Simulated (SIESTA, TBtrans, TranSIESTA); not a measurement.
## Green-function transport: 11 atomic layers of GaAs(001), As-terminated, between Au(100) leads (relaxed at zero bias, lead layers held)

A study of how the conductance of 11 atomic layers of GaAs(001), As-terminated, between Au(100) leads (relaxed at zero bias, lead layers held) changes with the level of theory. The current runs along the third cell vector; the first and last atoms are layers of the leads.

Method: PBE, numerical atomic orbitals (DZP), PseudoDojo norm-conserving files converted to PSML; other levels are named step by step, in the first sound run; inputs show where later runs differ, in SIESTA 5.4.2, TranSIESTA 5.4.2 and TBtrans 5.4.2.

**1. Set-up**

The cell holds 37 atoms: 26 Au, 6 As and 5 Ga. Cell: a = 4.170 Å, b = 4.170 Å, c = 42.270 Å, α = 90.0°, β = 90.0°, γ = 90.0°. Regions: left electrode layer, 8 atoms (8 Au); scattering region, 21 atoms (10 Au, 6 As and 5 Ga); right electrode layer, 8 atoms (8 Au). The structure's axis is c.

**2. Relaxation with the leads held**

The cell was put together by a script, and a conductance hangs on how the channel binds, so the channel relaxes first, in a cell of fixed length. The input lists the atoms that are held; the electrode layers are among them, since they must match the electrode run.

File RELAX.fdf:

```
SystemLabel RELAX
NumberOfAtoms 37
NumberOfSpecies 3
%block ChemicalSpeciesLabel
  1 79 Au
  2 33 As
  3 31 Ga
%endblock ChemicalSpeciesLabel
LatticeConstant 1.0 Ang
%block LatticeVectors
  4.170000 0.000000 0.000000
  0.000000 4.170000 0.000000
  0.000000 0.000000 42.269682
%endblock LatticeVectors
AtomicCoordinatesFormat Ang
%block AtomicCoordinatesAndAtomicSpecies
  0.000000 0.000000 1.042500 1
  2.085000 2.085000 1.042500 1
  2.085000 0.000000 3.127500 1
  0.000000 2.085000 3.127500 1
  0.000000 0.000000 5.212500 1
  2.085000 2.085000 5.212500 1
  2.085000 0.000000 7.297500 1
  0.000000 2.085000 7.297500 1
  0.000000 0.000000 9.382500 1
  2.085000 2.085000 9.382500 1
  2.085000 0.000000 11.467500 1
  0.000000 2.085000 11.467500 1
  0.000000 0.000000 13.070521 2
  2.085000 0.000000 14.474885 3
  2.085000 2.085000 15.879249 2
  0.000000 2.085000 17.283613 3
  0.000000 0.000000 18.687977 2
  2.085000 0.000000 20.092341 3
  2.085000 2.085000 21.496705 2
  0.000000 2.085000 22.901069 3
  0.000000 0.000000 24.305434 2
  2.085000 0.000000 25.709798 3
  2.085000 2.085000 27.114162 2
  2.085000 0.000000 28.717182 1
  0.000000 2.085000 28.717182 1
  0.000000 0.000000 30.802182 1
  2.085000 2.085000 30.802182 1
  2.085000 0.000000 32.887182 1
  0.000000 2.085000 32.887182 1
  0.000000 0.000000 34.972182 1
  2.085000 2.085000 34.972182 1
  2.085000 0.000000 37.057182 1
  0.000000 2.085000 37.057182 1
  0.000000 0.000000 39.142182 1
  2.085000 2.085000 39.142182 1
  2.085000 0.000000 41.227182 1
  0.000000 2.085000 41.227182 1
%endblock AtomicCoordinatesAndAtomicSpecies
XC.Functional GGA
XC.Authors PBE
PAO.BasisSize DZP
PAO.EnergyShift 0.01 Ry
PAO.SplitNorm 0.15
Mesh.Cutoff 250 Ry
ElectronicTemperature 800 K
Spin non-polarized
MaxSCFIterations 70
SCF.MustConverge true
SCF.DM.Tolerance 0.001
SCF.H.Tolerance 0.01 eV
SCF.Mixer.Method Pulay
SCF.Mixer.Weight 0.05
SCF.Mixer.History 10
WriteMullikenPop 1
%block kgrid.MonkhorstPack
  4 0 0 0.0
  0 4 0 0.0
  0 0 1 0.0
%endblock kgrid.MonkhorstPack
MD.TypeOfRun Broyden
MD.Steps 16
MD.MaxForceTol 0.08 eV/Ang
MD.MaxDispl 0.15 Ang
Geometry.Must.Converge false
WriteForces true
WriteMDXmol true
%block Geometry.Constraints
  atom [1 -- 8]
  atom [30 -- 37]
%endblock Geometry.Constraints
```

The run is started by

```bash
$ OMP_NUM_THREADS=1 mpirun -n 8 siesta RELAX.fdf > relax.out
```

What it wrote:

```text
[set-up: chosen lines alone; mixer, timer, moment and ruler lines and repeats of a warning are left out throughout]
                           *  WELCOME TO SIESTA  *
reinit: Reading from file RELAX.fdf
reinit: System Label: RELAX
Semicore shell(s) with  8 electrons included in the valence for Au
Semicore shell(s) with 10 electrons included in the valence for As
Semicore shell(s) with 10 electrons included in the valence for Ga
%block PAO.Basis                 # Define Basis set
# WARNING: This information might be incomplete!
Au                    5                    # Species label, number of l-shells
 n=5   0   1                         # n, l, Nzeta
   2.437
   1.000
 n=6   0   2                         # n, l, Nzeta
   6.130      4.444
   1.000      1.000
 n=5   1   1                         # n, l, Nzeta
   2.867
   1.000
 n=6   1   1                         # n, l, Nzeta
   6.130
   1.000
 n=5   2   2                         # n, l, Nzeta
   4.668      3.122
   1.000      1.000
As                    4                    # Species label, number of l-shells
 n=4   0   2                         # n, l, Nzeta
   4.878      3.442
   1.000      1.000
 n=4   1   2                         # n, l, Nzeta
   6.330      4.543
   1.000      1.000
 n=3   2   1                         # n, l, Nzeta
   2.547
   1.000
 n=4   2   1                         # n, l, Nzeta
   6.330
   1.000
Ga                    4                    # Species label, number of l-shells
 n=4   0   2                         # n, l, Nzeta
   5.761      4.135
   1.000      1.000
 n=4   1   2                         # n, l, Nzeta
   7.969      5.866
   1.000      1.000
 n=3   2   1                         # n, l, Nzeta
   3.094
   1.000
 n=4   2   1                         # n, l, Nzeta
   7.969
   1.000
%endblock PAO.Basis
siesta: System type = bulk
initatomlists: Number of atoms, orbitals, and projectors:     37   692   848
redata: Spin configuration                          = none
redata: Mesh Cutoff                                 =   250.0000 Ry
redata: Max. number of SCF Iter                     =       70
Total number of electrons:   649.000000
siesta: k-grid: Number of k-points = 11
  [ 1 -- 8 ]
  [ 30 -- 37 ]
                        Begin Broyden opt. move =      0
Attempting to read DM from file... Failed...
InitMesh: MESH = 40 x 40 x 432 = 691200
InitMesh: Mesh cutoff (required, used) =   250.000   254.302 Ry
[...]
iscf     Eharris(eV)        E_KS(eV)     FreeEng(eV)     dDmax    Ef(eV) dHmax(eV)
   scf:    1  -123546.803860  -129528.220470  -129528.703582  1.683043 -0.254257376.135944
   scf:    2   377673.784780    24456.629252    24456.101608 23.147364  0.319329**********
   scf:    3  -124707.665423  -132246.621494  -132246.868466 23.323119 -0.988287121.278714
   scf:    4  -132463.254657  -132467.891664  -132468.073681  0.333790 -1.035771 16.251208
   scf:    5  -132510.913667  -132491.210102  -132491.374384  0.147535 -1.295098 10.308260
   scf:    6  -132533.998111  -132514.943268  -132515.081235  0.232153 -1.664906  8.022107
   scf:    7  -132525.874359  -132521.243261  -132521.375903  0.109491 -1.807106  6.602805
   scf:    8  -132532.837142  -132528.265758  -132528.395233  0.189115 -2.076940  3.998944
   scf:    9  -132529.542515  -132529.413377  -132529.541038  0.100944 -2.211715  2.438377
   scf:   10  -132529.606551  -132529.525456  -132529.652978  0.016595 -2.214491  2.051116
   scf:   11  -132529.008414  -132529.507647  -132529.636619  0.056071 -2.256523  2.290114
   scf:   12  -132529.622602  -132529.568870  -132529.697575  0.007020 -2.252535  1.805918
[... 85 or more further cycles, with the geometry moves between them ...]
   scf:    9  -132530.050592  -132530.050574  -132530.176914  0.000054 -2.314875  0.035826
   scf:   10  -132530.050613  -132530.050611  -132530.176939  0.000130 -2.314828  0.010573
   scf:   11  -132530.050629  -132530.050622  -132530.176945  0.000153 -2.314843  0.003075
SCF Convergence by DM+H criterion
max |DM_out - DM_in|         :     0.0001534180
max |H_out - H_in|      (eV) :     0.0030754393
SCF cycle converged after 11 iterations
[...]
siesta: E_KS(eV) =          -132530.0506
[...]
Max    0.083747    constrained
[...]
Begin Broyden opt. move =      7
[...]
InitMesh: MESH = 40 x 40 x 432 = 691200
InitMesh: Mesh cutoff (required, used) =   250.000   254.302 Ry
[...]
iscf     Eharris(eV)        E_KS(eV)     FreeEng(eV)     dDmax    Ef(eV) dHmax(eV)
   scf:    1  -132529.783433  -132529.967871  -132530.093706  0.044890 -2.314976  2.198852
   scf:    2  -128743.688592  -131271.201027  -131271.405088  0.702061 -2.273083260.395498
   scf:    3  -132534.221669  -132530.032747  -132530.159199  0.698176 -2.316737  0.970845
   scf:    4  -132530.053982  -132530.049002  -132530.175176  0.002264 -2.315576  0.445485
   scf:    5  -132530.051880  -132530.052430  -132530.178666  0.001620 -2.315230  0.061984
   scf:    6  -132530.052177  -132530.052349  -132530.178581  0.000335 -2.315005  0.101264
   scf:    7  -132530.052143  -132530.052475  -132530.178680  0.000501 -2.314968  0.063917
   scf:    8  -132530.052555  -132530.052538  -132530.178753  0.000175 -2.314966  0.014231
   scf:    9  -132530.052536  -132530.052538  -132530.178757  0.000063 -2.314987  0.005527
SCF Convergence by DM+H criterion
max |DM_out - DM_in|         :     0.0000626514
max |H_out - H_in|      (eV) :     0.0055274071
SCF cycle converged after 9 iterations
[...]
siesta: E_KS(eV) =          -132530.0525
[...]
Max    0.069274    constrained
[...]
outcoor: Relaxed atomic coordinates (Ang):
[...]
siesta: Final energy (eV):
siesta:  Band Struct. =  -20164.434431
siesta:       Kinetic =   51050.083205
siesta:       Hartree =  148005.160056
siesta:         Edftu =       0.000000
siesta:       Eso     =       0.000000
siesta:    Ext. field =       0.000000
siesta:         Exch. =  -23728.664944
siesta:         Corr. =   -1420.153881
siesta:     Bulk bias =       0.000000
siesta:   Exch.-corr. =  -25148.818825
siesta:  Ion-electron = -349550.184067
siesta:       Ion-ion =   43113.707093
siesta:       Ekinion =       0.000000
siesta: D3 dispersion =       0.000000
siesta:         Total = -132530.052538
siesta:         Fermi =      -2.314987
[...]
WARNING: BASIS_ENTHALPY and BASIS_HARRIS_ENTHALPY files are deprecated. They will be removed in future releases.
[...]
Job completed
Job completed
```

Wall time 6.8 min (8 MPI ranks of Arm Neoverse V2, shared host); peak memory 1.9 GiB.

The steps of the relaxation:

```tsv
step	energy less that of the first step (eV)
1	0.0000
2	-0.0761
3	-0.2466
4	-0.3298
5	-0.3516
6	-0.3558
7	-0.3631
```

The atoms that moved most (Å):

```tsv
atom	dx	dy	dz	length
Au24	0.000	0.000	0.247	0.247
Au11	0.000	0.000	-0.246	0.246
Au26	0.000	0.000	0.089	0.089
Au10	0.000	0.000	-0.078	0.078
Au27	0.000	0.000	0.071	0.071
Ga22	0.000	0.000	-0.069	0.069
Ga14	0.000	0.000	0.068	0.068
Au9	0.000	0.000	-0.060	0.060
```

The relaxed structure:

```xyz
37
Lattice="4.1700 0.0000 0.0000 0.0000 4.1700 0.0000 0.0000 0.0000 42.2697" Properties=species:S:1:pos:R:3 pbc="T T T"
Au    0.0000    0.0000    1.0425
Au    2.0850    2.0850    1.0425
Au    2.0850    0.0000    3.1275
Au    0.0000    2.0850    3.1275
Au    0.0000    0.0000    5.2125
Au    2.0850    2.0850    5.2125
Au    2.0850    0.0000    7.2975
Au    0.0000    2.0850    7.2975
Au    0.0000    0.0000    9.3223
Au    2.0850    2.0850    9.3041
Au    2.0850    0.0000   11.2210
Au    0.0000    2.0850   11.5199
As    0.0000    0.0000   13.1137
Ga    2.0850    0.0000   14.5426
As    2.0850    2.0850   15.9215
Ga    0.0000    2.0850   17.3165
As    0.0000    0.0000   18.7014
Ga    2.0850    0.0000   20.0924
As    2.0850    2.0850   21.4836
Ga    0.0000    2.0850   22.8687
As    0.0000    0.0000   24.2631
Ga    2.0850    0.0000   25.6405
As    2.0850    2.0850   27.0712
Au    2.0850    0.0000   28.9645
Au    0.0000    2.0850   28.6670
Au    0.0000    0.0000   30.8911
Au    2.0850    2.0850   30.8734
Au    2.0850    0.0000   32.9223
Au    0.0000    2.0850   32.9271
Au    0.0000    0.0000   34.9722
Au    2.0850    2.0850   34.9722
Au    2.0850    0.0000   37.0572
Au    0.0000    2.0850   37.0572
Au    0.0000    0.0000   39.1422
Au    2.0850    2.0850   39.1422
Au    2.0850    0.0000   41.2272
Au    0.0000    2.0850   41.2272
```

Numbers from this step:

```
free energy                            : -132530.1788 eV
Fermi energy                           : -2.315 eV
orbitals                               : 692
largest force component on a free atom : 0.06927 eV/Å
geometry steps                         : 8
```

The path lists 7 of the run's 8 geometries; the energy of the last one is missing from the table. From the first geometry to the last the energy changes by -0.365 eV.

**3. The electrode**

This step: PBE, numerical atomic orbitals (DZP), PseudoDojo norm-conserving files converted to PSML; periodic bulk run (SIESTA 5.4.2).

System of this step: principal layer of the lead. The structure is cubic, space group Fm-3m (No. 225). Conventional cell: a = 4.170 Å, b = 4.170 Å, c = 4.170 Å, α = 90.00°, β = 90.00°, γ = 90.00°. Au has 12 Au at 2.95 Å nearest.

First the electrode alone: a periodic run of one principal layer, saved for the self-energies. Its Fermi level is the reference for all that follows.

File ELEC.fdf:

```
SystemLabel ELEC
NumberOfAtoms 8
NumberOfSpecies 3
%block ChemicalSpeciesLabel
  1 79 Au
  2 33 As
  3 31 Ga
%endblock ChemicalSpeciesLabel
LatticeConstant 1.0 Ang
%block LatticeVectors
  4.170000 0.000000 0.000000
  0.000000 4.170000 0.000000
  0.000000 0.000000 8.340000
%endblock LatticeVectors
AtomicCoordinatesFormat Ang
%block AtomicCoordinatesAndAtomicSpecies
  0.000000 0.000000 1.042500 1
  2.085000 2.085000 1.042500 1
  2.085000 0.000000 3.127500 1
  0.000000 2.085000 3.127500 1
  0.000000 0.000000 5.212500 1
  2.085000 2.085000 5.212500 1
  2.085000 0.000000 7.297500 1
  0.000000 2.085000 7.297500 1
%endblock AtomicCoordinatesAndAtomicSpecies
XC.Functional GGA
XC.Authors PBE
PAO.BasisSize DZP
PAO.EnergyShift 0.01 Ry
PAO.SplitNorm 0.15
Mesh.Cutoff 300 Ry
ElectronicTemperature 300 K
Spin non-polarized
MaxSCFIterations 200
SCF.MustConverge true
SCF.DM.Tolerance 0.0001
SCF.H.Tolerance 0.001 eV
SCF.Mixer.Method Pulay
SCF.Mixer.Weight 0.05
SCF.Mixer.History 10
WriteMullikenPop 1
%block kgrid.MonkhorstPack
  6 0 0 0.0
  0 6 0 0.0
  0 0 12 0.0
%endblock kgrid.MonkhorstPack
Diag.ParallelOverK true
TS.HS.Save true
TS.DE.Save true
```

The run is started by

```bash
$ OMP_NUM_THREADS=1 mpirun -n 8 siesta ELEC.fdf > dzp.lead.out
```

What it wrote:

```text
[set-up: chosen lines alone; mixer, timer, moment and ruler lines and repeats of a warning are left out throughout]
                           *  WELCOME TO SIESTA  *
reinit: Reading from file ELEC.fdf
reinit: System Label: ELEC
Semicore shell(s) with  8 electrons included in the valence for Au
Semicore shell(s) with 10 electrons included in the valence for As
Semicore shell(s) with 10 electrons included in the valence for Ga
%block PAO.Basis                 # Define Basis set
# WARNING: This information might be incomplete!
Au                    5                    # Species label, number of l-shells
 n=5   0   1                         # n, l, Nzeta
   2.437
   1.000
 n=6   0   2                         # n, l, Nzeta
   6.130      4.444
   1.000      1.000
 n=5   1   1                         # n, l, Nzeta
   2.867
   1.000
 n=6   1   1                         # n, l, Nzeta
   6.130
   1.000
 n=5   2   2                         # n, l, Nzeta
   4.668      3.122
   1.000      1.000
As                    4                    # Species label, number of l-shells
 n=4   0   2                         # n, l, Nzeta
   4.878      3.442
   1.000      1.000
 n=4   1   2                         # n, l, Nzeta
   6.330      4.543
   1.000      1.000
 n=3   2   1                         # n, l, Nzeta
   2.547
   1.000
 n=4   2   1                         # n, l, Nzeta
   6.330
   1.000
Ga                    4                    # Species label, number of l-shells
 n=4   0   2                         # n, l, Nzeta
   5.761      4.135
   1.000      1.000
 n=4   1   2                         # n, l, Nzeta
   7.969      5.866
   1.000      1.000
 n=3   2   1                         # n, l, Nzeta
   3.094
   1.000
 n=4   2   1                         # n, l, Nzeta
   7.969
   1.000
%endblock PAO.Basis
siesta: System type = bulk
initatomlists: Number of atoms, orbitals, and projectors:      8   152   200
redata: Spin configuration                          = none
redata: Mesh Cutoff                                 =   300.0000 Ry
redata: Max. number of SCF Iter                     =      200
Total number of electrons:   152.000000
siesta: k-grid: Number of k-points = 240
Attempting to read DM from file... Failed...
InitMesh: MESH = 48 x 48 x 90 = 207360
InitMesh: Mesh cutoff (required, used) =   300.000   321.851 Ry
[...]
iscf     Eharris(eV)        E_KS(eV)     FreeEng(eV)     dDmax    Ef(eV) dHmax(eV)
   scf:    1   -32185.910798   -32225.055074   -32225.065596  1.796731  0.693016 11.990292
   scf:    2   -32236.641173   -32230.953244   -32230.963551  0.103014  0.419524 10.613905
   scf:    3   -32260.927681   -32251.847213   -32251.854933  0.662901 -1.443272  0.136670
   scf:    4   -32251.781225   -32251.820534   -32251.828362  0.018868 -1.514937  0.263518
   scf:    5   -32251.868657   -32251.850413   -32251.858054  0.016492 -1.559256  0.049754
   scf:    6   -32251.846700   -32251.849534   -32251.857133  0.007368 -1.545263  0.079564
   scf:    7   -32251.851424   -32251.850924   -32251.858540  0.005021 -1.556453  0.006072
mix: Pulay -- inversion failed, > SVD [rank/size] 4 / 6
   scf:    8   -32251.850933   -32251.850933   -32251.858547  0.000454 -1.555685  0.001430
   scf:    9   -32251.850932   -32251.850932   -32251.858547  0.000003 -1.555665  0.001424
   scf:   10   -32251.850933   -32251.850932   -32251.858547  0.000007 -1.555657  0.001343
   scf:   11   -32251.850932   -32251.850932   -32251.858547  0.000006 -1.555649  0.001265
   scf:   12   -32251.850932   -32251.850932   -32251.858548  0.000097 -1.555519  0.000104
SCF Convergence by DM+H criterion
max |DM_out - DM_in|         :     0.0000974670
max |H_out - H_in|      (eV) :     0.0001039715
SCF cycle converged after 12 iterations
[...]
siesta: E_KS(eV) =           -32251.8509
[...]
Max    0.027535    constrained
[...]
siesta: Final energy (eV):
siesta:  Band Struct. =   -5007.516818
siesta:       Kinetic =    9241.665178
siesta:       Hartree =    5919.500859
siesta:         Edftu =       0.000000
siesta:       Eso     =       0.000000
siesta:    Ext. field =       0.000000
siesta:         Exch. =   -5336.336898
siesta:         Corr. =    -329.981047
siesta:     Bulk bias =       0.000000
siesta:   Exch.-corr. =   -5666.317945
siesta:  Ion-electron =  -22022.385210
siesta:       Ion-ion =  -19724.313815
siesta:       Ekinion =       0.000000
siesta: D3 dispersion =       0.000000
siesta:         Total =  -32251.850932
siesta:         Fermi =      -1.555519
[...]
WARNING: BASIS_ENTHALPY and BASIS_HARRIS_ENTHALPY files are deprecated. They will be removed in future releases.
[...]
Mulliken Atomic Populations:
Atom #   charge [q] valence [e]  Species
     1     0.000000   19.000000  Au
     2     0.000000   19.000000  Au
     3    -0.000000   19.000000  Au
     4     0.000000   19.000000  Au
     5    -0.000000   19.000000  Au
     6     0.000000   19.000000  Au
     7    -0.000000   19.000000  Au
     8    -0.000000   19.000000  Au
--------------------
 Total    -0.000000
[...]
Job completed
Job completed
```

Wall time 10 s (8 MPI ranks); peak memory 1.5 GiB.

This step gave:

* free energy: -32251.8585 eV
* Fermi energy: -1.556 eV
* orbitals: 152
* largest coupling past the next principal layer: 0 eV

SIESTA lists orbital radii in bohr. The longest on the lead's atoms, 6.13 bohr, is 3.24 Å, so two such orbitals overlap up to 6.49 Å; the nearest atoms of layers two apart are 10.63 Å apart. The projectors of the pseudopotentials let the Hamiltonian reach a little farther than the overlap.

A principal layer may touch only the next one. The stored Hamiltonian has no element past the next layer.

[end of part 1 of 4]

[Logs are printed without paths, hosts, clocks, repeated set-up lines and the standing remarks that a program may print on its own settings, such as how far it seeks lower states.]

[Hosts, paths, dates, database ids (printed as entryN), source tags and the programs' standing remarks are cut or masked in the printed files.]

[The hand estimate by Mott's formula is printed only where it lies within 25 % of the full integral.]
